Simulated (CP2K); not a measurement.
The O K edge of benzofuran was computed by TDDFT (CP2K XAS_TDP, aug-cc-pVDZ, TDA) at these levels: BHandHLYP, PBEh(45%) and PBEh(45%) + GW2X. The first three lines of O5 (bonded to 2 C) with a strength over 0.0015, energy in eV and strength:

```csv
run,first,second,third
1,530.98 (0.022),532.74 (0.002),533.86 (0.011)
2,535.39 (0.022),537.15 (0.002),538.27 (0.011)
3,533.62 (0.022),535.55 (0.002),536.15 (0.006)
```

Question: Which run is which?

Run 1: PBEh(45%) (45 % exact exchange). Run 2: PBEh(45%) + GW2X (45 % exact exchange). Run 3: BHandHLYP (50 % exact exchange). Self-interaction lifts the core level, so the uncorrected lines rise with the share of exact exchange. The GW2X run keeps the spacings of its parent: 1.76 eV between the first two lines in run 2, 1.76 eV in run 1. Its shift is +4.41 eV, since the Kohn–Sham level at this share of exchange lies that far above the quasiparticle level.

What the underlying runs cost (CP2K, core-level spectrum, C8H6O, 15 atoms, basis aug-cc-pVDZ), all on 2 threads of Arm Neoverse V2, shared host:

| level | runs | wall time |
| --- | --- | --- |
| PBEh(45%), all-electron | 2 | 52 s to 2.3 min each |
| BHandHLYP, all-electron | 1 | 2.5 min |

[Banner, clock and machine lines of the logs are left out without a mark of their own.]

[Logs are printed without paths, hosts, clocks, repeated set-up lines and the standing remarks that a program may print on its own settings, such as how far it seeks lower states.]

[Hosts, paths, dates, database ids (printed as entryN), source tags and the programs' standing remarks are cut or masked in the printed files.]
